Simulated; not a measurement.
# From PBE to G0W0: Si2MoAs4 (MoSi2N4-type monolayer), part 2 of 2

Aim: the quasiparticle gap of Si2MoAs4 (MoSi2N4-type monolayer), starting from PBE.

PBE, then G0W0 on it, plane waves, PAW. Known limits of the many-body steps: finite bands, screening cutoff and k mesh; no spin-orbit coupling in G0W0; screening cutoff under 40 eV in some runs; crude mesh.

So far. Step 3 (Bands along the symmetry lines): Over mesh and path the gap is 0.593 eV, direct, at k = (0.333, 0.333, 0.000). The program's warnings for this run: xc potential rough in thin density.

In doubt: masses and optical values from hybrid runs of this build are listed as unsure (in some of the runs), which bears on the screening that GW takes from such a start.

## Step 4: One-shot GW

G0W0 replaces the xc potential by a self-energy built once from the orbitals of the start. Levels are corrected in the window of bands that the input names, at points of the mesh.

This step: G0W0 on PBE, plane waves, PAW; PAW set soft_1.

input.yaml

```yaml
crystal:
  lattice:
    - [3.620359107, 0.0, 0.0]
    - [-1.8101795535, 3.1353229575, 0.0]
    - [0.0, 0.0, 43.0]
  atoms:
    - { symbol: Mo, position: [0.0, 0.0, 0.5] }
    - { symbol: As, position: [0.3333333333, 0.6666666667, 0.5347391276] }
    - { symbol: As, position: [0.3333333333, 0.6666666667, 0.4652608724] }
    - { symbol: Si, position: [0.3333333333, 0.6666666667, 0.5894971082] }
    - { symbol: Si, position: [0.3333333333, 0.6666666667, 0.4105028918] }
    - { symbol: As, position: [0.6666666667, 0.3333333333, 0.615340177] }
    - { symbol: As, position: [0.6666666667, 0.3333333333, 0.384659823] }
  periodic: [true, true, false]
kpoints:
  mp_grid: { grid: [6, 6, 1] }
hamiltonian:
  xc: pbe
  pseudopotentials: { kind: paw, paw: { folder: soft_1 } }
scf:
  occupations: { method: fixed }
  convergence: { dr2_threshold: 1.0e-10 }
gw:
  n_empty_bands: 580
  ecut_chi: 65.0
  qp_bands: [v2, c2]
  qp_kpoints: band_edges
  screening: { model: contour_deformation }
```

The run is started by

```
$ dft run input.yaml --threads 4 --pin off --max-ram 17510MiB --backend cpu --events-out ev --progress --plain --runs-dir out
```

Numbers of over 12 decimals in the logs are rounded to 6 here.

The log of the run:

```text
[...]
Crystal: 7 atoms, lattice volume = 488.093 Å³
Basis set: ecut = 420 eV, 9407 PW (Γ)
Bands: 50, of which v1, the nominal top of the filled ones, is band 41 counted from 1 (40 counted from 0)
Symmetry: 12 space group operations
[...]
k-points: 7 of 36 (time reversal used)
[...]
SCF iter   1: F=—  HF=-25654.138599 eV  |F-HF|=—  |Δ(HF+E_count)|=         —  Δρ=2.94e-2  dr2=5.62e0  ethr=3.10e-3  ⟨swp⟩=7.0  Hψ=1457  notcnv=0  defer=40
[...]
SCF iter  12: F=-25652.940958 eV  HF=-25652.940958 eV  |F-HF|=1.20e-10  |Δ(HF+E_count)|=   1.36e-9  Δρ=1.30e-7  dr2=7.43e-11  ethr=1.00e-12  ⟨swp⟩=20.1  Hψ=2478  notcnv=0
SCF 1 converged in 12 iterations: F = -25652.940958 eV  dr2 = 7.43e-11
[...]
G₀W₀ screening: q 1/7
[... further progress lines ...]
SCF converged after 12 iterations
Free energy (F): -25652.940958 eV
[...]
Internal energy: -25652.940958 eV  (E = F + TS)
E sigma→0 (E₀):  -25652.940958 eV
Fermi energy:    -4.836442 eV
[...]
--- Band table (eV; the first three rows and the last of 7) ---
  k-point 0: bands = [... 37 lower, -5.5585, -5.5172, -5.5172, -5.0329, -2.4872, -2.4834, -2.1937, -2.1937, ... 5 higher]
  k-point 1: bands = [... 37 lower, -6.1567, -6.0411, -5.7799, -5.2155, -2.9712, -2.9074, -2.1741, -2.0193, ... 5 higher]
  k-point 2: bands = [... 37 lower, -6.7217, -6.0986, -6.0353, -5.6595, -3.4612, -3.2896, -3.2274, -3.0024, ... 5 higher]
  k-point 6: bands = [... 37 lower, -6.6911, -6.6867, -6.5750, -4.8364, -4.2431, -3.8261, -2.8984, -2.4816, ... 5 higher]
  ° read free of the cell's end (the report's vacuum.weakly_bound_levels)
--- G₀W₀: contour deformation, 7 samples at zero and on the imaginary axis and 2 off it, 36 q-points, 580 empty bands' worth ---
  eigenvalues of the whole cell's RPA ε∞ on this k-mesh (on a slab, of 1 + 4πα/V) = 1.2720, 7.5271, 7.5271; static W/v taken at q = 0 is 0.288809
  bands read: the sum over 621 bands ends inside a degenerate multiplet in 1 slot, whose members it reads at an even weight; the widest, k=0: bands 621 to 622 (counted from 1) at 1/2 each
  gw.qp_kpoints: band_edges: 6 of 7 stored k-points solved, in 2 passes; an edge of the gap read off the rows below is read off those points alone
    valence top: of the k-points left out ik 4 came nearest to being solved in a further pass, in band 41 (counted from 1, as in the quasiparticle table): it holds the edge there only if its correction is more favourable than any solved in that band by at least 0.732 eV; those differ by 0.270 eV
    conduction bottom: of the k-points left out ik 4 came nearest to being solved in a further pass, in band 42 (counted from 1, as in the quasiparticle table): it holds the edge there only if its correction is more favourable than any solved in that band by at least 0.606 eV; those differ by 0.461 eV
  `?` marks the rows in doubt; gw_qp.tsv's column doubts and the gw_qp event give each row's grounds
    ik  band        ε_KS         Σx   Σc(E_QP)       V_xc       Z   E_QP_lin       E_QP  E_QP is
     0    40     -5.5172   -16.6074     1.2633   -15.1571  0.7074    -5.7078    -5.7041  root
     0    41     -5.0329   -17.3822     0.9121   -16.5315  0.6828    -4.9717    -4.9714  root
     0    42     -2.4872   -10.0284    -3.8249   -14.6213  0.7127    -1.9154    -1.7193  root ?
     0    43     -2.4834    -9.7524    -4.1032   -14.3477  0.7150    -1.9229    -1.9913  root ?
     1    40     -5.7799   -15.8120     1.4277   -14.1902  0.7111    -5.9776    -5.9739  root
     1    41     -5.2155   -17.9037     1.0064   -16.9878  0.6766    -5.1257    -5.1249  root
     1    42     -2.9712    -9.9964    -3.7618   -14.0647  0.6960    -2.6506    -2.6647  root
     1    43     -2.9074   -10.4595    -3.8449   -14.6843  0.7034    -2.5029    -2.5276  root
     2    40     -6.0353   -18.2869     1.5511   -16.7843  0.6684    -5.9872    -5.9868  root
     2    41     -5.6595   -17.4298     1.0642   -16.4388  0.6665    -5.5869    -5.5863  root
     2    42     -3.4612   -12.1063    -3.6950   -16.1727  0.6868    -3.0658    -3.0899  root
     2    43     -3.2896    -8.8067    -3.7473   -12.8654  0.7141    -2.9641    -2.9782  root
     3    40     -5.6771   -16.9961     1.0333   -15.9862  0.6724    -5.6538    -5.6537  root
     3    41     -5.4877   -17.4163     1.3217   -16.0761  0.6929    -5.5062    -5.5062  root
     3    42     -3.5272   -14.6688    -3.9150   -19.0648  0.6701    -2.9851    -3.0460  root ?
     3    43     -3.4771   -12.3230    -3.8818   -16.6428  0.6820    -2.9967    -3.0392  root ?
     5    40     -6.1932   -15.6105     1.6459   -13.7182  0.6966    -6.4471    -6.4396  root
     5    41     -5.3345   -18.3906     0.7260   -17.8466  0.6718    -5.1552    -5.1526  root
     5    42     -3.8853   -14.1642    -3.4419   -18.0587  0.6793    -3.3876    -3.4328  root ?
     5    43     -3.4055   -14.2583    -4.1111   -18.8554  0.6651    -2.8596    -2.9195  root ?
     6    40     -6.5750   -15.2506     1.7276   -13.2132  0.6859    -6.8986    -6.8848  root
     6    41     -4.8364   -18.6817     0.1618   -18.7711  0.6774    -4.5892    -4.5852  root
     6    42     -4.2431   -15.6855    -2.9763   -19.3420  0.6690    -3.6916    -3.5628  root ?
     6    43     -3.8261   -12.7345    -3.7322   -16.9189  0.6899    -3.3295    -3.3739  root ?
```

The job ended after 18 min (4 threads of Arm Neoverse V1, shared host; peak memory 7.8 GiB; 69 min of CPU time).

This step gave:

```yaml
bands_summed: 621
plane_waves_in_the_screening_matrix: 615
q_points_in_the_mesh: 36
g0w0_gap_over_the_corrected_points: 1.022 eV
k_of_the_valence_top: 0.3333, 0.3333, 0
k_of_the_conduction_bottom: 0.3333, 0.3333, 0
starting_gap_on_the_mesh: 0.5934 eV
z_at_the_valence_top: 0.6774
z_at_the_conduction_bottom: 0.6690
least_direct_g0w0_gap_over_the_corrected_points: 1.022 eV
```

Over 6 of 7 irreducible mesh points the G0W0 gap is 1.022 eV, direct, at k = (0.333, 0.333, 0.000). The PBE gap of this run on the mesh is 0.593 eV. The two states that bound the G0W0 gap lie that far apart at the start, so the correction of the gap is 1.022 − 0.593 = +0.429 eV. The program marks 8 of the 24 corrected levels as in doubt (energies apart, Σc rises), among them the conduction bottom.

Labels follow the order of the start: v1 is the top filled band, c1 the lowest empty one; levels that stay degenerate share a row, the window can cut a multiplet, doubted levels are not marked in this list, bands outside the window were not corrected, and the list may be a part of the corrected levels. The levels before and after the correction (eV, zero at the valence-band top of each column):

```
           conduction bottom  valence top
Kohn-Sham               0.59         0.00
     G0W0               1.02         0.00
```

```
                        level  occupation  energy (eV)
Kohn-Sham  (0.333 0.333 0) v2           2       -1.739
Kohn-Sham  (0.333 0.333 0) v1           2        0.000
Kohn-Sham  (0.333 0.333 0) c1           0        0.593
Kohn-Sham  (0.333 0.333 0) c2           0        1.010
     G0W0  (0.333 0.333 0) v2           2       -2.300
     G0W0  (0.333 0.333 0) v1           2        0.000
     G0W0  (0.333 0.333 0) c1           0        1.022
     G0W0  (0.333 0.333 0) c2           0        1.211
```

The parts of the quasiparticle energy for the two states that bound the G0W0 gap, in eV on the run's own scale (QP = start + Σx + Σc − Vxc, with Σc at the quasiparticle energy):

```
             edge                      k  band   start       Σx      Σc      Vxc      Z      QP
      valence top  (0.333, 0.333, 0.000)    41  −4.836  −18.682   0.162  −18.771  0.677  −4.585
conduction bottom  (0.333, 0.333, 0.000)    42  −4.243  −15.685  −2.976  −19.342  0.669  −3.563
```

## Step 5: Spin-orbit coupling

This run has two-component orbitals with spin-orbit coupling.

This step: DFT, PBE with spin-orbit coupling, plane waves, PAW; PAW set soft_1.

input.yaml, as its differences from that of step 4:

```diff
@@ -15,14 +15,22 @@
 kpoints:
-  mp_grid: { grid: [6, 6, 1] }
+  mp_grid: { grid: [9, 9, 1] }
+  band_path:
+    path:
+      - [0, 0, 0]
+      - [0.5, 0, 0]
+      - [0.3333333333333, 0.3333333333333, 0]
+      - [0, 0, 0]
+    npoints: 10
 hamiltonian:
   xc: pbe
-  pseudopotentials: { kind: paw, paw: { folder: soft_1 } }
+  pseudopotentials: { kind: paw_fr, paw: { folder: soft_1 } }
 scf:
-  occupations: { method: fixed }
-  convergence: { dr2_threshold: 1.0e-10 }
-gw:
-  n_empty_bands: 580
-  ecut_chi: 65.0
-  qp_bands: [v2, c2]
-  qp_kpoints: band_edges
-  screening: { model: contour_deformation }
+  occupations: { method: fermi_dirac, width: 0.02 }
+  n_extra_bands: 12
+magnetization:
+  noncollinear: true
+  spin_orbit: true
+output:
+  eigenvalues: true
+  forces: true
+  stress: true
```

The log of the run:

```text
[...]
non-collinear run that drives no moment, with spin-orbit: no starting moment large enough to seed its density (crystal.atoms[].spin), no starting occupations that ask for one, no magnetisation constraint and no magnetic field, so the semilocal B_xc is pinned to zero
Crystal: 7 atoms, lattice volume = 488.093 Å³
Basis set: ecut = 420 eV, 9407 PW (Γ), exchange–correlation on 50×50×576 points (8 copies of the dense FFT grid, shifted against one another)
Bands: 94, of which v1, the nominal top of the filled ones, is band 82 counted from 1 (81 counted from 0)
Symmetry: 12 space group operations + 12 with time reversal
[...]
k-points: 12 of 81 (time reversal used)
Projection manifold: j_resolved (fully-relativistic pseudo-atomic orbitals)
[...]
SCF iter   1: F=—  HF=-25655.848157 eV  |F-HF|=—  |Δ(HF+E_count)|=         —  Δρ=2.95e-2  dr2=5.66e0  dr2_m=0.00e0 (ungated)  ethr=3.10e-3  |M|=0.00e0 ∫|m|=0.00e0 μB  |m|>n=0.0e0 m-floor=0.0e0 τ_xc=0.0e0  β_m=0.30  ⟨swp⟩=11.3  Hψ=6933  notcnv=0
[...]
spin=Noncollinear: Resta preconditioning applied to the charge; magnetization (m_x, m_y, m_z) channels mix plain (no charge-response kernel on spin).
SCF iter   2: F=—  HF=-25654.936000 eV  |F-HF|=—  |Δ(HF+E_count)|=   9.12e-1  Δρ=1.48e-2  dr2=1.69e0  dr2_m=0.00e0 (ungated)  ethr=3.10e-3  |M|=0.00e0 ∫|m|=0.00e0 μB  |m|>n=0.0e0 m-floor=0.0e0 τ_xc=0.0e0  β_m=0.34  ⟨swp⟩=3.9  Hψ=2688  notcnv=0  defer=64
[...]
site 2: m = (+0.0000, +0.0000, +0.0000) μB, |m| = 0.0000 μB  (R = 0.97 Å)
  site 3: m = (+0.0000, +0.0000, +0.0000) μB, |m| = 0.0000 μB  (R = 0.97 Å)
  site 4: m = (+0.0000, +0.0000, +0.0000) μB, |m| = 0.0000 μB  (R = 0.97 Å)
  site 5: m = (+0.0000, +0.0000, +0.0000) μB, |m| = 0.0000 μB  (R = 0.98 Å)
  site 6: m = (+0.0000, +0.0000, +0.0000) μB, |m| = 0.0000 μB  (R = 0.98 Å)
Free energy (F): -25654.647246 eV
[...]
Internal energy: -25654.647245 eV  (E = F + TS)
E sigma→0 (E₀):  -25654.647246 eV
Entropy (-TS):   -0.000000 eV (-0.000 meV/atom)
Fermi energy:    -4.505481 eV
[...]
--- Forces (eV/Å), atoms counted from 1 ---
  atom   1  Mo     0.00000000    -0.00000000     0.00000000
  atom   2  As    -0.00000000    -0.00000000    -0.00303173
  atom   3  As    -0.00000000    -0.00000000     0.00303173
  atom   4  Si     0.00000000    -0.00000000    -0.01279856
  atom   5  Si    -0.00000000    -0.00000000     0.01279856
  atom   6  As     0.00000000     0.00000000     0.01549034
  atom   7  As     0.00000000     0.00000000    -0.01549034
  max |Σ_I F_I| component: 6.80e-17 eV/Å
--- 2D stress c σ (N/m, compression-positive) ---
       -0.136223       0.000000       0.000000
        0.000000      -0.136223       0.000000
        0.000000       0.000000       0.000000
  P = ½ c Tr σ = -0.1362 N/m
--- Band table (eV; the first three rows and the last of 12) ---
  k-point 0: bands = [... 78 lower, -5.4396, -5.4396, -5.0172, -5.0172, -2.4940, -2.4940, -2.4886, -2.4886, ... 8 higher]
  k-point 1: bands = [... 78 lower, -5.6995, -5.6995, -5.0727, -5.0727, -2.6821, -2.6821, -2.6592, -2.6592, ... 8 higher]
  k-point 2: bands = [... 78 lower, -5.9096, -5.9096, -5.4008, -5.4008, -3.1843, -3.1843, -3.0330, -3.0330, ... 8 higher]
  k-point 11: bands = [... 78 lower, -6.5842, -6.5782, -4.9324, -4.7511, -4.2525, -4.2363, -3.8891, -3.7748, ... 8 higher]
[key lines of the parts left out:]
SCF converged after 10 iterations
Magnetization: |M| = 0.0000 μB,  M = (+0.0000, +0.0000, +0.0000) μB
```

Wall time 3.1 min (4 threads); peak memory 3.7 GiB.

This step gave:

```yaml
filled_bands: 82
gap: 0.4985 eV
valence_top_at: K
conduction_bottom_at: K
least_direct_gap: 0.4985 eV
cell_height: 43 Å
thickness_between_outer_atoms: 9.919 Å
ionisation_potential_top_face: 4.751 eV
electron_affinity_top_face: 4.252 eV
```

Over mesh and path the gap is 0.499 eV, direct, at k = (0.333, 0.333, 0.000). PBE+SOC against PBE: 0.499 − 0.593 = −0.094 eV. The runs also differ in mesh (6×6×1 and 9×9×1), so how much of this comes from spin-orbit coupling alone is not known.

## Step 6: The runs together

Each gap is the least one over the points named; times are wall times on shared hosts, not benchmarks. A G0W0 time includes the run's own self-consistent start. Rows marked * are further runs, not shown as steps, whose inputs differ from the G0W0 step on the same start in the columns given; solver thresholds can differ too. Rows marked ? have an edge level that the program doubts.

```
     level   mesh       files, cutoff  bands summed, screening                            points  gap (eV)            valence top      conduction bottom  least direct gap (eV)     time
       PBE  6×6×1  soft_1 PAW, 420 eV                        -                     mesh and path     0.593  (0.333, 0.333, 0.000)  (0.333, 0.333, 0.000)                  0.593     17 s
   PBE+SOC  9×9×1  soft_1 PAW, 420 eV                        -                     mesh and path     0.499  (0.333, 0.333, 0.000)  (0.333, 0.333, 0.000)                  0.499  3.1 min
 G0W0@PBE*  6×6×1  soft_1 PAW, 420 eV             136, 19.5 eV    5 of 7 irreducible mesh points     0.919  (0.333, 0.333, 0.000)  (0.333, 0.333, 0.000)                  0.919     73 s
 G0W0@PBE*  6×6×1  soft_1 PAW, 420 eV               310, 39 eV    6 of 7 irreducible mesh points     0.955  (0.333, 0.333, 0.000)  (0.333, 0.333, 0.000)                  0.955  3.8 min
 G0W0@PBE?  6×6×1  soft_1 PAW, 420 eV               621, 65 eV    6 of 7 irreducible mesh points     1.022  (0.333, 0.333, 0.000)  (0.333, 0.333, 0.000)                  1.022   18 min
 G0W0@PBE*  9×9×1  soft_1 PAW, 420 eV               310, 39 eV  11 of 12 irreducible mesh points     0.940  (0.333, 0.333, 0.000)  (0.333, 0.333, 0.000)                  0.940   13 min
G0W0@PBE*?  3×3×1  soft_1 PAW, 420 eV               310, 39 eV     all 3 irreducible mesh points     0.528  (0.333, 0.333, 0.000)  (0.333, 0.333, 0.000)                  0.528     54 s
```

## Step 7: Results

* PBE gap over mesh and path: 0.593 eV, direct, at k = (0.333, 0.333, 0.000)
* G0W0@PBE gap over 6 of 7 irreducible mesh points: 1.022 eV, direct, at k = (0.333, 0.333, 0.000)
* PBE+SOC gap over mesh and path: 0.499 eV
* GW settings: 6×6×1 mesh, 580 empty bands, screening to 65 eV, PAW set soft_1 files
* known limits: finite bands, screening cutoff and k mesh; no spin-orbit coupling in G0W0; screening cutoff under 40 eV in some runs; crude mesh

**Reading.** Over 6 of 7 irreducible mesh points the G0W0 gap is 1.022 eV, direct, at k = (0.333, 0.333, 0.000). The PBE gap of this run on the mesh is 0.593 eV. The two states that bound the G0W0 gap lie that far apart at the start, so the correction of the gap is 1.022 − 0.593 = +0.429 eV. The valence state moves by −4.585 − (−4.836) = +0.251 eV and the conduction state by −3.563 − (−4.243) = +0.680 eV, on the run's own scale; with 136 bands the edge states move by +0.991 and +1.316 eV, so the split between the edges depends on the bands and cutoff. Both edges that PBE shows over mesh and path lie at k points where levels were corrected. Levels at other points were not corrected, so a lower G0W0 gap elsewhere in the zone is not ruled out. From 136 bands and 19.5 eV to 621 bands and 65 eV the gap moves by 1.022 − 0.919 = +0.103 eV (rung by rung 0.919, 0.955, 1.022 eV); bands and screening cutoff rise together, so their parts are not told apart. An edge row is in doubt in the run with 621 bands, so no limit is drawn and it is not known. With the 9×9×1 mesh in place of the 6×6×1 mesh and all else as in the G0W0@PBE row with 310 bands, the gap differs by 0.940 − 0.955 = −0.015 eV, and that of the start by 0.598 − 0.593 = +0.005 eV. With the 3×3×1 mesh in place of the 6×6×1 mesh and all else as in the G0W0@PBE row with 310 bands, the gap differs by 0.528 − 0.955 = −0.427 eV, and that of the start by 0.542 − 0.593 = −0.051 eV. The program doubts an edge level of G0W0@PBE with 310 bands (3×3×1, soft_1 PAW). G0W0 on other starts in this series, not shown as steps and not all at these settings: 1.185 eV on HSE06 (6×6×1, soft_1 PAW, 310 bands, 39 eV). The program doubts an edge level of G0W0@HSE06 with 310 bands (6×6×1, soft_1 PAW). PBE+SOC against PBE: 0.499 − 0.593 = −0.094 eV. The runs also differ in mesh (6×6×1 and 9×9×1), so how much of this comes from spin-orbit coupling alone is not known. What spin-orbit coupling does to the G0W0 levels was not computed, so no sum with the G0W0 gap is formed. For the G0W0 step: the program marks 8 of the 24 corrected levels as in doubt (energies apart, Σc rises), among them the conduction bottom. The G0W0 runs are scalar-relativistic. G0W0 is shown with one set of atomic data (soft_1 PAW), so the error from the files is not known here. A screening cutoff under 40 eV is crude: G0W0@PBE with 136 bands at 19.5 eV and G0W0@PBE with 310 bands at 39 eV. The 3×3×1 mesh is crude for this cell: the images of its supercell lie only 11 Å apart.

[Paths, hosts, dates, memory and timing lines, banners, echoed tables and standing remarks are left out of the program output.]

[Logs are printed without paths, hosts, clocks, repeated set-up lines and the standing remarks that a program may print on its own settings, such as how far it seeks lower states.]

[Runs of the session that timed out or met a known fault of the program may be left out.]

[Cells called generated may have been cut or substituted from an entry of the Crystallography Open Database or the Materials Project.]

[Hosts, paths, dates, database ids (printed as entryN), source tags and the programs' standing remarks are cut or masked in the printed files.]
